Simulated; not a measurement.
# Effective band structure of SrSn7Te8 (Sn on 88 % of the Sr sites, one arrangement), part 2 of 2

Wanted: the spectral function A(k,E) of SrSn7Te8 (Sn on 88 % of the Sr sites, one arrangement) along the parent's path. Spin–orbit coupling is left out of the bands unless a step names it.

DFT, PBE, plane-wave PAW, default files, scalar-relativistic.

So far. Step 3 (Unfolding onto the small cell): The largest force component on a free atom is 0.018 eV/Å, so the atoms are at rest for these settings too. At the Fermi level the DOS is 0.93 states/eV a cell, a small value.

The structure was built from a prototype and need not be the compound's stable phase.

**4. Before relaxation**

The unrelaxed cell shows how much of the result comes from relaxation.

input.yaml

```yaml
crystal:
  lattice:
    - [0.0, -6.3227375, -6.3227375]
    - [6.3227375, 6.3227375, 0.0]
    - [6.3227375, 0.0, 6.3227375]
  atoms:
    - { symbol: Te, position: [0.25, 0.25, 0.25] }
    - { symbol: Te, position: [0.25, 0.75, 0.25] }
    - { symbol: Te, position: [0.25, 0.25, 0.75] }
    - { symbol: Te, position: [0.25, 0.75, 0.75] }
    - { symbol: Te, position: [0.75, 0.25, 0.25] }
    - { symbol: Te, position: [0.75, 0.75, 0.25] }
    - { symbol: Te, position: [0.75, 0.25, 0.75] }
    - { symbol: Te, position: [0.75, 0.75, 0.75] }
    - { symbol: Sn, position: [0.5, 0.0, 0.0] }
    - { symbol: Sn, position: [0.5, 0.5, 0.0] }
    - { symbol: Sr, position: [0.5, 0.0, 0.5] }
    - { symbol: Sn, position: [0.5, 0.5, 0.5] }
    - { symbol: Sn, position: [0.0, 0.0, 0.0] }
    - { symbol: Sn, position: [0.0, 0.5, 0.0] }
    - { symbol: Sn, position: [0.0, 0.0, 0.5] }
    - { symbol: Sn, position: [0.0, 0.5, 0.5] }
kpoints:
  mp_grid: { grid: [4, 4, 4] }
scf:
  occupations: { method: fermi_dirac, width: 0.02 }
  n_extra_bands: 25
hamiltonian:
  xc: pbe
  pseudopotentials: { kind: paw }
output:
  forces: true
  stress: true
  dos:
    projected: true
    de: 0.05
    e_range: [-30, 12]
    method: { smearing: { sigma: 0.1, scheme: gaussian } }
  eigenstates:
    kpoints:
      - [0.0, 0.0, 0.0]
      - [-0.1, 0.1, 0.0]
      - [-0.2, 0.2, 0.0]
      - [-0.3, 0.3, 0.0]
      - [-0.4, 0.4, 0.0]
      - [-0.5, 0.5, 0.0]
      # [... 31 more points ...]
      - [0.0, 0.25, 0.25]
      - [0.0, 0.125, 0.125]
    e_range: [-7.0, 6.0]
    unfold: { supercell_matrix: [[-2, 0, 0], [0, 0, 2], [0, 2, 0]] }
```

On the command line:

```console
dft run input.yaml --threads 8 --pin off --max-ram 20480MiB --backend cpu --events-out ev --progress --plain --runs-dir out
```

Run time: 20 s. Hardware: 8 threads of Intel Xeon at 2.60GHz (Ice Lake), shared host; peak memory 3.9 GiB.

Numbers from this step:

| Item | Value |
| --- | --- |
| free energy | -101560.2698 eV |
| energy at zero smearing | -101560.2690 eV |
| smearing term TS | 0.001560 eV |
| Fermi energy | 9.571 eV |
| pressure | 2.974 GPa |
| DOS at the Fermi level | 0.862 states/eV/cell |

A(k,E), total over k along the path and E. Zero: Fermi level.

Ten even steps from '0' (0.01 eV⁻¹) to '9' (3.41 eV⁻¹), each cell a mean:
```
975433111210022379510000020011
223221001221011232410000111110
011220001341011210130000210120
122331002213111311131001200121
221223332012101222333112200113
012100000001214210125202111100
001000000000243000013623112000
000000000000021000000374210000
000000000000010000000142000000
001000000000122100012212111000
022100000000111210112111222100
321100000001233344444342000100
873210000012311468555555100000
125430000222102322221112200010
001464222332112000000001210012
000134555220121000000000220025
000012111001210000000000141221
000002100012100000000000025300
210000222331000012100000002322
120000122000000011100000000012
002100000000000200010000000000
000211221000002000010000000012
```
Columns: k along the path (Å⁻¹) from 0 to 4.46 (not evenly spaced); rows upwards: E (eV) from -6.7 to 3.99.

Peaks of A(k,E) at the labelled points: for each region the eleven nearest the zero at most, each over 6 % of that point's highest, and the highest may be left out; weight and spread sum the levels within three half widths or 0.3 eV, so near peaks share levels. Peaks of the spectral function:

```csv
point,weight on,E (eV),A (1/eV),weight near the peak,rms spread of levels (eV)
Γ,total,-5.12,1.222,0.76,0.032
Γ,total,-3.34,0.289,0.104,0.001
Γ,total,-2,4.675,2.996,0.038
Γ,total,1.92,1.34,0.824,0.046
X,total,-6.48,1.125,0.666,0
X,total,-5.34,1.68,1.05,0.058
X,total,-3.68,2.026,1.916,0.168
X,total,-3.4,1.929,1.916,0.168
X,total,-2.16,0.222,0.099,0.082
X,total,1.78,1.603,1.046,0.053
X,total,3.84,0.658,0.451,0.123
U,total,-4.98,1.543,0.976,0.104
U,total,-3.58,0.859,1.086,0.258
U,total,-3.06,1.456,1.785,0.376
U,total,-2.58,1.133,1.431,0.268
U,total,-1.64,0.353,0.203,0.2
U,total,2.8,2.228,1.704,0.194
U,total,3.64,0.789,0.759,0.308
K,total,-4.98,1.543,0.976,0.104
K,total,-3.58,0.859,1.086,0.258
K,total,-3.06,1.456,1.785,0.376
K,total,-2.58,1.133,1.431,0.268
K,total,-1.64,0.353,0.203,0.2
K,total,2.8,2.228,1.704,0.194
K,total,3.64,0.789,0.759,0.308
L,total,-1.8,2.645,2.177,0.178
L,total,0.04,3.175,2.983,0.173
L,total,0.32,2.822,2.983,0.173
L,total,1.92,0.854,0.509,0.047
W,total,-4.76,1.997,1.91,0.168
W,total,-4.48,1.911,1.914,0.17
W,total,-3.34,0.266,0.111,0.042
W,total,-0.84,1.043,0.899,0.15
W,total,0.82,0.881,0.834,0.275
W,total,1.38,0.624,0.819,0.283
W,total,2.4,0.239,0.168,0.304
W,total,3.3,0.736,0.475,0.141
```

Maxima picked by a test of local sharpness, so broad peaks and shoulders can be missing; peaks within 0.45 eV of a curve's cut are left out. Valence peaks, by row:

```csv
photon energy (eV),binding energy (eV),height (% of the maximum within 13 eV),main shell,its share (%)
21.2,7.5,20.6,Te 5p,95.36
21.2,3.3,85.3,Te 5p,81.59
21.2,2.55,100,Te 5p,84.73
21.2,1.75,79.29,Te 5p,90.06
21.2,1.25,61.77,Te 5p,84.7
40.8,21.9,1832,Sn 4d,99.9
40.8,17.6,212.1,Sr 4p,90.77
40.8,11.3,41.72,Te 5s,69.38
40.8,7.5,40.83,Te 5p,45.03
40.8,3.3,84.93,Te 5p,76.68
40.8,2.55,100,Te 5p,79.28
40.8,1.75,79.88,Te 5p,83.65
40.8,1.25,66.07,Te 5p,74.1
1487,21.9,1667,Sn 4d,99.93
1487,17.6,104.6,Sr 4p,82.55
1487,11.3,100,Te 5s,86.72
1487,7.5,63.74,Sn 5s,64.18
1487,3.3,74.3,Te 5p,72.35
1487,2.55,87.7,Te 5p,74.62
1487,1.7,70.14,Te 5p,77.39
1487,1.25,62.18,Te 5p,64.99
5415,21.9,329.1,Sn 4d,99.77
5415,17.6,42.82,Sr 4p,89.46
5415,11.3,100,Te 5s,91.57
5415,7.5,59.64,Sn 5s,71.58
5415,3.3,52.48,Te 5p,71.86
5415,2.55,62.7,Te 5p,73.22
5415,1.7,50.88,Te 5p,74.84
5415,1.25,47.13,Te 5p,60.15
```

Spectra as before, but with a recipe of its own (widths, and in some runs the light), which changes peak heights and what is resolved: Gaussian 0.1 eV, Lorentzian 0.2 eV plus 0.03 times the binding energy, linear light, analyser at 30°, Fermi edge at 300 K; some photon energies differ too.

Levels are drawn here with a half width of 0.2 eV, so heights of A(k,E) don't compare between steps with other widths.

Side by side:

```csv
quantity,this run,base run,difference
DOS at the Fermi level (states/eV/cell),0.862,0.9274,-0.0654
```

**5. What came out**

```
least gap of the main run, on its meshes and path                                                       : under 0.05 eV or none
weight of the stored levels near the edges (6 eV each way at most) held by levels of under half a state : 41 %, in 16.6 levels a point
strongest listed peak within 13 eV of the zero, at 1486.7 eV                                            : 2.5 eV binding, mostly Te 5p
strongest listed peak within 13 eV of the zero, at 21.2 eV                                              : 2.5 eV binding, mostly Te 5p
```

In words: In SrSn7Te8 (Sn on 88 % of the Sr sites, one arrangement), 34 % of the unfolded weight of the stored levels near the edges (6 eV each way at most) lies in levels of weight 0.8 or more, which follow one band of the small cell, and 41 % in levels under 0.5; close or degenerate levels can share a band's weight without a visible splitting, and the cell has no clear gap on its mesh. At 21.2 eV the valence spectrum has its highest listed peaks within 10.8 eV at 1.2 eV (Te 5p), 1.8 eV (Te 5p), 2.5 eV (Te 5p) and 3.3 eV (Te 5p). At 1486.7 eV the valence spectrum has its highest listed peaks within 13 eV at 1.2 eV (Te 5p), 1.8 eV (Te 5p), 2.5 eV (Te 5p), 3.3 eV (Te 5p) and 11.3 eV (Te 5s), and the deeper Sn 4d line at 21.9 eV is higher still (without the spin–orbit splitting that a measurement shows). The shell named is the one with most of the intensity, cross sections included, not always the one with most states there. In the main run, from 1486.7 eV towards hard X-rays the Te 5s share grows by 18 points, as its cross section falls more slowly with photon energy than those of the shells it gains on. Semilocal functionals put filled localised shells such as Sn 4d too near the top of the filled states. Spin–orbit coupling is left out, which matters for the heavy atoms here. Point labels of the unfolded spectra are those of the small cell's ideal zone; band tables of other cells use their own zones, and a strained cell shifts the points a little. One cell of 16 atoms and one direction of each star were sampled; over many such cells the split levels would merge into broadened bands.

[Logs are printed without paths, hosts, clocks, repeated set-up lines and the standing remarks that a program may print on its own settings, such as how far it seeks lower states.]

[Hosts, paths, dates, database ids (printed as entryN), source tags and the programs' standing remarks are cut or masked in the printed files.]

[Maps of the electrostatic potential energy from the program leave out the sawtooth potential of an applied field or a dipole correction, so their vacuum need not be flat; work functions include it.]
